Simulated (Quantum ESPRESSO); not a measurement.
# 1T-SnS2, 1 layer: a series in biaxial strain, part 4 of 6

What law, if any, do the results for 1T-SnS2, 1 layer follow against biaxial strain?

Quantum ESPRESSO 7.5; plane-wave DFT, PBE, GBRV ultrasoft pseudopotentials.

So far. Step 3 (Relaxation with pw.x, -4 %): The relaxation lowers the energy by 10 meV an atom. Step 6 (Band structure, -4 %): Along this path the valence top lies near Γ and the conduction bottom at M.

## 7. Relaxation with pw.x, -3 %

m1.relax.in reads:

```
&control
  prefix = 'm1.relax'
  outdir = './out'
  pseudo_dir = './pseudo'
  nstep = 40
  forc_conv_thr = 0.0003
  calculation = 'relax'
  tstress = .true.
/
&system
  ibrav = 0
  nat = 3
  ntyp = 2
  ecutwfc = 50
  ecutrho = 250
  occupations = 'smearing'
  smearing = 'fd'
  degauss = 0.002
/
&electrons
  conv_thr = 1e-09
  mixing_beta = 0.4
  electron_maxstep = 120
  mixing_mode = 'plain'
/
&ions
/
ATOMIC_SPECIES
  S   32.0600  s_pbe_v1.4.uspp.F.UPF
  Sn  118.7100  sn_pbe_v1.4.uspp.F.UPF
CELL_PARAMETERS angstrom
  3.56838937016000 0.00000000000000 0.00000000000000
  -1.78419468508000 3.09031584528000 0.00000000000000
  0.00000000000000 0.00000000000000 16.81516684300000
ATOMIC_POSITIONS crystal
  S   0.666666666700 0.333333333300 0.411618206600
  Sn  0.000000000000 0.000000000000 0.500000000000
  S   0.333333333300 0.666666666700 0.588381793400
K_POINTS automatic
  12 12 1 0 0 0
```

Command:

```sh
$ OMP_NUM_THREADS=1 mpirun -n 4 pw.x -nk 4 -in m1.relax.in > m1.relax.out
```

Log:

```text
[banner, memory and clock lines left out]
Program PWSCF v.7.5 starts
[...]
Message from routine setup:
[...]
number of electrons       =        26.00
     number of Kohn-Sham states=           17
     kinetic-energy cutoff     =      50.0000  Ry
     charge density cutoff     =     250.0000  Ry
[...]
number of k points=    19  Fermi-Dirac smearing, width (Ry)=  0.0020
[...]
Dense  grid:    83391 G-vectors     FFT dimensions: (  36,  36, 160)
[...]
negative rho (up, down):  1.231E-04 0.000E+00
     Starting wfcs are   17 randomized atomic wfcs
[...]
negative rho (up, down):  5.419E-05 0.000E+00
[...]
estimated scf accuracy    <       0.51130246 Ry
[...]
negative rho (up, down):  1.028E-04 0.000E+00
[...]
estimated scf accuracy    <       0.07707134 Ry
[...]
negative rho (up, down):  1.520E-04 0.000E+00
[...]
estimated scf accuracy    <       0.00764447 Ry
[...]
negative rho (up, down):  1.941E-04 0.000E+00
[...]
estimated scf accuracy    <       0.00175614 Ry
[...]
negative rho (up, down):  2.077E-04 0.000E+00
[...]
estimated scf accuracy    <       0.00036884 Ry
[...]
negative rho (up, down):  2.147E-04 0.000E+00
[...]
estimated scf accuracy    <       0.00001368 Ry
[...]
negative rho (up, down):  2.171E-04 0.000E+00
[...]
estimated scf accuracy    <       0.00002017 Ry
[...]
negative rho (up, down):  2.184E-04 0.000E+00
[...]
estimated scf accuracy    <       0.00000051 Ry
[...]
negative rho (up, down):  2.192E-04 0.000E+00
[...]
estimated scf accuracy    <       0.00000033 Ry
[...]
negative rho (up, down):  2.197E-04 0.000E+00
[...]
estimated scf accuracy    <       0.00000015 Ry
[...]
negative rho (up, down):  2.204E-04 0.000E+00
[...]
the Fermi energy is    -1.1232 ev
!    total energy              =    -207.51606852 Ry
     estimated scf accuracy    <          2.3E-10 Ry
     smearing contrib. (-TS)   =      -0.00000000 Ry
     internal energy E=F+TS    =    -207.51606852 Ry
[...]
one-electron contribution =    -722.75383318 Ry
     hartree contribution      =     368.53332388 Ry
     xc contribution           =     -60.04548906 Ry
     ewald contribution        =     206.74992984 Ry
     convergence has been achieved in  11 iterations
     negative rho (up, down):  2.204E-04 0.000E+00
[...]
Total force =     0.024848     Total SCF correction =     0.000020
[...]
negative rho (up, down):  2.204E-04 0.000E+00
[...]
negative rho (up, down):  2.198E-04 0.000E+00
[...]
negative rho (up, down):  2.195E-04 0.000E+00
[...]
estimated scf accuracy    <       0.00001655 Ry
[...]
negative rho (up, down):  2.195E-04 0.000E+00
[...]
estimated scf accuracy    <       0.00000296 Ry
[...]
negative rho (up, down):  2.195E-04 0.000E+00
[...]
estimated scf accuracy    <       0.00000056 Ry
[...]
negative rho (up, down):  2.195E-04 0.000E+00
[...]
estimated scf accuracy    <       0.00000005 Ry
[...]
negative rho (up, down):  2.195E-04 0.000E+00
[...]
estimated scf accuracy    <          5.8E-09 Ry
[...]
negative rho (up, down):  2.194E-04 0.000E+00
[...]
the Fermi energy is    -1.1467 ev
!    total energy              =    -207.51660792 Ry
     estimated scf accuracy    <          8.3E-10 Ry
     smearing contrib. (-TS)   =      -0.00000000 Ry
     internal energy E=F+TS    =    -207.51660792 Ry
[...]
one-electron contribution =    -720.94990507 Ry
     hartree contribution      =     367.63637906 Ry
     xc contribution           =     -60.03483488 Ry
     ewald contribution        =     205.83175297 Ry
     convergence has been achieved in   6 iterations
     negative rho (up, down):  2.194E-04 0.000E+00
[...]
Total force =     0.018542     Total SCF correction =     0.000081
[...]
negative rho (up, down):  2.194E-04 0.000E+00
[...]
negative rho (up, down):  2.187E-04 0.000E+00
[...]
negative rho (up, down):  2.184E-04 0.000E+00
[...]
estimated scf accuracy    <       0.00001951 Ry
[...]
negative rho (up, down):  2.184E-04 0.000E+00
[...]
estimated scf accuracy    <       0.00000356 Ry
[...]
negative rho (up, down):  2.183E-04 0.000E+00
[...]
estimated scf accuracy    <       0.00000067 Ry
[...]
negative rho (up, down):  2.183E-04 0.000E+00
[...]
estimated scf accuracy    <       0.00000006 Ry
[...]
negative rho (up, down):  2.183E-04 0.000E+00
[...]
estimated scf accuracy    <          6.9E-09 Ry
[...]
negative rho (up, down):  2.183E-04 0.000E+00
[...]
estimated scf accuracy    <          1.1E-09 Ry
[...]
negative rho (up, down):  2.183E-04 0.000E+00
[...]
the Fermi energy is    -1.1731 ev
!    total energy              =    -207.51702097 Ry
     estimated scf accuracy    <          4.9E-11 Ry
     smearing contrib. (-TS)   =      -0.00000000 Ry
     internal energy E=F+TS    =    -207.51702097 Ry
[...]
one-electron contribution =    -718.96572748 Ry
     hartree contribution      =     366.65022607 Ry
     xc contribution           =     -60.02320653 Ry
     ewald contribution        =     204.82168697 Ry
     convergence has been achieved in   7 iterations
     negative rho (up, down):  2.183E-04 0.000E+00
[...]
Total force =     0.011703     Total SCF correction =     0.000016
[...]
negative rho (up, down):  2.183E-04 0.000E+00
[...]
negative rho (up, down):  2.174E-04 0.000E+00
[...]
negative rho (up, down):  2.168E-04 0.000E+00
[...]
estimated scf accuracy    <       0.00004249 Ry
[...]
negative rho (up, down):  2.166E-04 0.000E+00
[...]
estimated scf accuracy    <       0.00000794 Ry
[...]
negative rho (up, down):  2.166E-04 0.000E+00
[...]
estimated scf accuracy    <       0.00000134 Ry
[...]
negative rho (up, down):  2.165E-04 0.000E+00
[...]
estimated scf accuracy    <       0.00000013 Ry
[...]
negative rho (up, down):  2.165E-04 0.000E+00
[...]
estimated scf accuracy    <       0.00000001 Ry
[...]
negative rho (up, down):  2.164E-04 0.000E+00
[...]
estimated scf accuracy    <          1.6E-09 Ry
[...]
negative rho (up, down):  2.164E-04 0.000E+00
[...]
estimated scf accuracy    <          4.8E-11 Ry
[...]
negative rho (up, down):  2.164E-04 0.000E+00
[...]
the Fermi energy is    -0.9857 ev
!    total energy              =    -207.51729452 Ry
     estimated scf accuracy    <          3.1E-11 Ry
     smearing contrib. (-TS)   =      -0.00000000 Ry
     internal energy E=F+TS    =    -207.51729452 Ry
[...]
one-electron contribution =    -715.98753710 Ry
     hartree contribution      =     365.16959968 Ry
     xc contribution           =     -60.00589568 Ry
     ewald contribution        =     203.30653858 Ry
     convergence has been achieved in   8 iterations
     negative rho (up, down):  2.164E-04 0.000E+00
[...]
Total force =     0.001694     Total SCF correction =     0.000006
[...]
negative rho (up, down):  2.164E-04 0.000E+00
[...]
negative rho (up, down):  2.162E-04 0.000E+00
[...]
negative rho (up, down):  2.162E-04 0.000E+00
[...]
estimated scf accuracy    <       0.00000127 Ry
[...]
negative rho (up, down):  2.161E-04 0.000E+00
[...]
estimated scf accuracy    <       0.00000023 Ry
[...]
negative rho (up, down):  2.161E-04 0.000E+00
[...]
estimated scf accuracy    <       0.00000004 Ry
[...]
negative rho (up, down):  2.161E-04 0.000E+00
[...]
estimated scf accuracy    <          3.9E-09 Ry
[...]
negative rho (up, down):  2.161E-04 0.000E+00
[...]
estimated scf accuracy    <          4.3E-10 Ry
[...]
negative rho (up, down):  2.161E-04 0.000E+00
[...]
estimated scf accuracy    <          6.8E-11 Ry
[...]
negative rho (up, down):  2.161E-04 0.000E+00
[...]
the Fermi energy is    -0.9927 ev
!    total energy              =    -207.51730050 Ry
     estimated scf accuracy    <          4.1E-12 Ry
     smearing contrib. (-TS)   =      -0.00000000 Ry
     internal energy E=F+TS    =    -207.51730050 Ry
[...]
one-electron contribution =    -715.48322758 Ry
     hartree contribution      =     364.91888288 Ry
     xc contribution           =     -60.00297816 Ry
     ewald contribution        =     203.05002236 Ry
     convergence has been achieved in   7 iterations
     negative rho (up, down):  2.161E-04 0.000E+00
[...]
Total force =     0.000029     Total SCF correction =     0.000005
[...]
negative rho (up, down):  2.161E-04 0.000E+00
[...]
```

Run time: 89 s. Hardware: 4 MPI ranks of Intel Xeon at 2.70GHz, shared host; peak memory 0.65 GiB; 5.9 min of CPU time.

The steps of the relaxation:

```csv
step,energy less that of the first step (eV),largest force (eV/Å)
1,0.0000,0.4517
2,-0.0073,0.3371
3,-0.0130,0.2128
4,-0.0167,0.0308
5,-0.0168,0.0005
```

The atoms that moved most (Å):

```csv
atom,dx,dy,dz,length
S1,0.000,0.000,-0.037,0.037
S3,0.000,0.000,0.037,0.037
```

The relaxed structure:

```xyz
3
Lattice="3.5684 0.0000 0.0000 -1.7842 3.0903 0.0000 0.0000 0.0000 16.8152" Properties=species:S:1:pos:R:3
S     1.7842    1.0301    6.8840
Sn    0.0000    0.0000    8.4076
S     0.0000    2.0602    9.9312
```

The relaxation lowers the energy by 6 meV an atom.

Read from the output:

| Property | Result |
| --- | --- |
| free energy | -2823.4167 eV |
| Fermi energy | -0.9927 eV |

## 8. Self-consistent run, -3 %

m1.scf.in reads:

```
&control
  prefix = 'm1.scf'
  outdir = './out'
  pseudo_dir = './pseudo'
  calculation = 'scf'
  tprnfor = .true.
/
&system
  ibrav = 0
  nat = 3
  ntyp = 2
  ecutwfc = 40
  ecutrho = 200
  occupations = 'smearing'
  smearing = 'fd'
  degauss = 0.002
  nbnd = 17
/
&electrons
  conv_thr = 1e-09
  mixing_beta = 0.4
  electron_maxstep = 120
  mixing_mode = 'plain'
/
ATOMIC_SPECIES
  S   32.0600  s_pbe_v1.4.uspp.F.UPF
  Sn  118.7100  sn_pbe_v1.4.uspp.F.UPF
CELL_PARAMETERS angstrom
  3.56838937016000 0.00000000000000 0.00000000000000
  -1.78419468508000 3.09031584528000 0.00000000000000
  0.00000000000000 0.00000000000000 16.81516684300000
ATOMIC_POSITIONS crystal
  S   0.666666666700 0.333333333300 0.409390252900
  Sn  0.000000000000 0.000000000000 0.500000000000
  S   0.333333333300 0.666666666700 0.590609747100
K_POINTS automatic
  12 12 1 0 0 0
```

Command:

```sh
$ OMP_NUM_THREADS=1 mpirun -n 4 pw.x -nk 4 -in m1.scf.in > m1.scf.out
```

Log:

```text
[banner, memory and clock lines left out]
Program PWSCF v.7.5 starts
[...]
Message from routine setup:
[...]
number of electrons       =        26.00
     number of Kohn-Sham states=           17
     kinetic-energy cutoff     =      40.0000  Ry
     charge density cutoff     =     200.0000  Ry
[...]
number of k points=    19  Fermi-Dirac smearing, width (Ry)=  0.0020
[...]
Dense  grid:    59783 G-vectors     FFT dimensions: (  32,  32, 144)
[...]
negative rho (up, down):  1.388E-04 0.000E+00
     Starting wfcs are   17 randomized atomic wfcs
[...]
negative rho (up, down):  5.655E-06 0.000E+00
[...]
estimated scf accuracy    <       0.50370731 Ry
[...]
negative rho (up, down):  5.838E-07 0.000E+00
[...]
estimated scf accuracy    <       0.08204834 Ry
[...]
negative rho (up, down):  6.548E-07 0.000E+00
[...]
estimated scf accuracy    <       0.00814739 Ry
[...]
negative rho (up, down):  1.936E-05 0.000E+00
[...]
estimated scf accuracy    <       0.00172532 Ry
[...]
negative rho (up, down):  2.609E-05 0.000E+00
[...]
estimated scf accuracy    <       0.00025484 Ry
[...]
negative rho (up, down):  2.993E-05 0.000E+00
[...]
estimated scf accuracy    <       0.00001239 Ry
[...]
negative rho (up, down):  3.191E-05 0.000E+00
[...]
estimated scf accuracy    <       0.00001473 Ry
[...]
negative rho (up, down):  3.343E-05 0.000E+00
[...]
estimated scf accuracy    <       0.00000106 Ry
[...]
negative rho (up, down):  3.443E-05 0.000E+00
[...]
estimated scf accuracy    <       0.00000027 Ry
[...]
negative rho (up, down):  3.509E-05 0.000E+00
[...]
estimated scf accuracy    <       0.00000009 Ry
[...]
negative rho (up, down):  3.549E-05 0.000E+00
[...]
estimated scf accuracy    <          7.8E-09 Ry
[...]
negative rho (up, down):  3.609E-05 0.000E+00
[...]
the Fermi energy is    -0.9900 ev
!    total energy              =    -207.51089912 Ry
     estimated scf accuracy    <          4.2E-10 Ry
     smearing contrib. (-TS)   =      -0.00000000 Ry
     internal energy E=F+TS    =    -207.51089912 Ry
[...]
one-electron contribution =    -715.47936230 Ry
     hartree contribution      =     364.92270803 Ry
     xc contribution           =     -60.00426712 Ry
     ewald contribution        =     203.05002227 Ry
     convergence has been achieved in  12 iterations
     negative rho (up, down):  3.609E-05 0.000E+00
[...]
Total force =     0.000031     Total SCF correction =     0.000010
[...]
```

It took 15 s on 4 MPI ranks; peak memory 0.38 GiB; 60 s of CPU time.

Numbers from this step:

| Quantity | Value |
| --- | --- |
| free energy | -2823.3296 eV |
| Fermi energy | -0.99 eV |
| valence top, on the run's zero | -1.744 eV |
| conduction bottom, on the run's zero | -0.2875 eV |
| gap by band count | 1.456 eV |

(Part 4 of 6 ends here.)

[Logs are printed without paths, hosts, clocks, repeated set-up lines and the standing remarks that a program may print on its own settings, such as how far it seeks lower states.]

[Hosts, paths, dates, database ids (printed as entryN), source tags and the programs' standing remarks are cut or masked in the printed files.]

[Maps of the electrostatic potential energy from the unnamed code leave out the sawtooth potential of an applied field or a dipole correction, so their vacuum need not be flat; planar profiles and work functions include it.]
